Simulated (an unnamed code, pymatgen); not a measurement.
**From a powder pattern to the unit cell**

Radiation: Cu Kα (mean) X-rays, λ = 1.54184 Å. One phase. It contains Ru, Cl and Na.

The pattern is calculated, not measured: kinematic powder X-ray diffraction, neutral independent atoms without anomalous dispersion, Lorentz-polarisation factor of an unpolarised beam without monochromator (pymatgen; no thermal factor). Listed are lines of intensity 0.1 or more between 5° and 70°, the first 28.

| 2θ (°) | I |
| --- | --- |
| 12.563 | 100.0 |
| 19.559 | 98.8 |
| 25.280 | 11.5 |
| 26.290 | 47.8 |
| 26.567 | 20.3 |
| 29.235 | 1.0 |
| 36.794 | 3.0 |
| 36.999 | 44.7 |
| 37.521 | 67.5 |
| 38.323 | 25.9 |
| 39.719 | 21.7 |
| 42.657 | 23.7 |
| 45.784 | 8.4 |
| 46.564 | 10.1 |
| 47.071 | 12.6 |
| 49.080 | 4.4 |
| 51.907 | 4.1 |
| 53.717 | 28.6 |
| 54.108 | 21.2 |
| 54.714 | 33.6 |
| 55.784 | 7.7 |
| 58.092 | 4.6 |
| 59.103 | 0.4 |
| 60.627 | 3.6 |
| 61.130 | 8.2 |
| 61.271 | 2.2 |
| 62.389 | 0.5 |
| 63.376 | 4.2 |

**Task.** Index the lines, give the cell and say what the absences tell of the space group.

A cell with tetragonal axes accounts for every line: 1/d² = (h² + k²)/a² + l²/c². Least squares over the listed lines gives 1/a² = 0.043510 and 1/c² = 0.005035 Å⁻².

| 2θ (°) | 1/d² obs | hkl | 1/d² calc |
| --- | --- | --- | --- |
| 12.563 | 0.02014 | 002 | 0.02014 |
| 19.559 | 0.04855 | 101 | 0.04855 |
| 25.280 | 0.08057 | 004 | 0.08057 |
| 26.290 | 0.08702 | 110 | 0.08702 |
| 26.567 | 0.08883 | 103 | 0.08883 |
| 29.235 | 0.10716 | 112 | 0.10716 |
| 36.794 | 0.16759 | 114 | 0.16759 |
| 36.999 | 0.16940 | 105 | 0.16940 |
| 37.521 | 0.17404 | 200 | 0.17404 |
| 38.323 | 0.18128 | 006 | 0.18128 |
| 39.719 | 0.19418 | 202 | 0.19418 |
| 42.657 | 0.22259 | 211 | 0.22259 |
| 45.784 | 0.25461 | 204 | 0.25461 |
| 46.564 | 0.26287 | 213 | 0.26287 |
| 47.071 | 0.26830 | 116 | 0.26830 |
| 49.080 | 0.29024 | 107 | 0.29025 |
| 51.907 | 0.32227 | 008 | 0.32227 |
| 53.717 | 0.34344 | 215 | 0.34344 |

(The table shows the first 18 lines; the rest index alike.) Cell: a = 4.7941 Å, c = 14.0922 Å; volume 323.9 Å³.

All indices obey h+k+l=2n, so the lattice is body-centred (I). The space group sets no further condition on zones or rows. Absences alone leave I4, I-4, I4/m, I422, I4mm, I-4m2, I-42m and I4/mmm; intensities must choose among them.

The lines alone don't give the cell's content. In the model, 2 formula units of Na2RuCl4 fill the cell, 23.1 Å³ a site, density 2.96 g/cm³.

The pattern was computed from this structure, Na₂RuCl₄, I4/mmm (no. 139):

| site | atom | x | y | z |
| --- | --- | --- | --- | --- |
| 2a | Ru | 0 | 0 | 0 |
| 4e | Cl | 0 | 0 | 0.1710 |
| 4c | Cl | 0 | 1/2 | 0 |
| 4e | Na | 1/2 | 1/2 | 0.1374 |

A made-up structure: cell and coordinates come from a r2SCAN relaxation of a made-up starting structure.

What the underlying runs cost (Na2RuCl4), all on 4 threads of Intel Xeon 6975P-C (Granite Rapids), shared host:

| program | run | level | atoms | k-mesh | cutoff | wall time |
| --- | --- | --- | --- | --- | --- | --- |
| pymatgen | X-ray powder pattern | – | – | – | – | 0.97 s |
| unnamed code | cell relaxation | r2SCAN | 7 | 8×8×8 | 500 eV | 26 s |

[A formula made up here can match a known compound.]
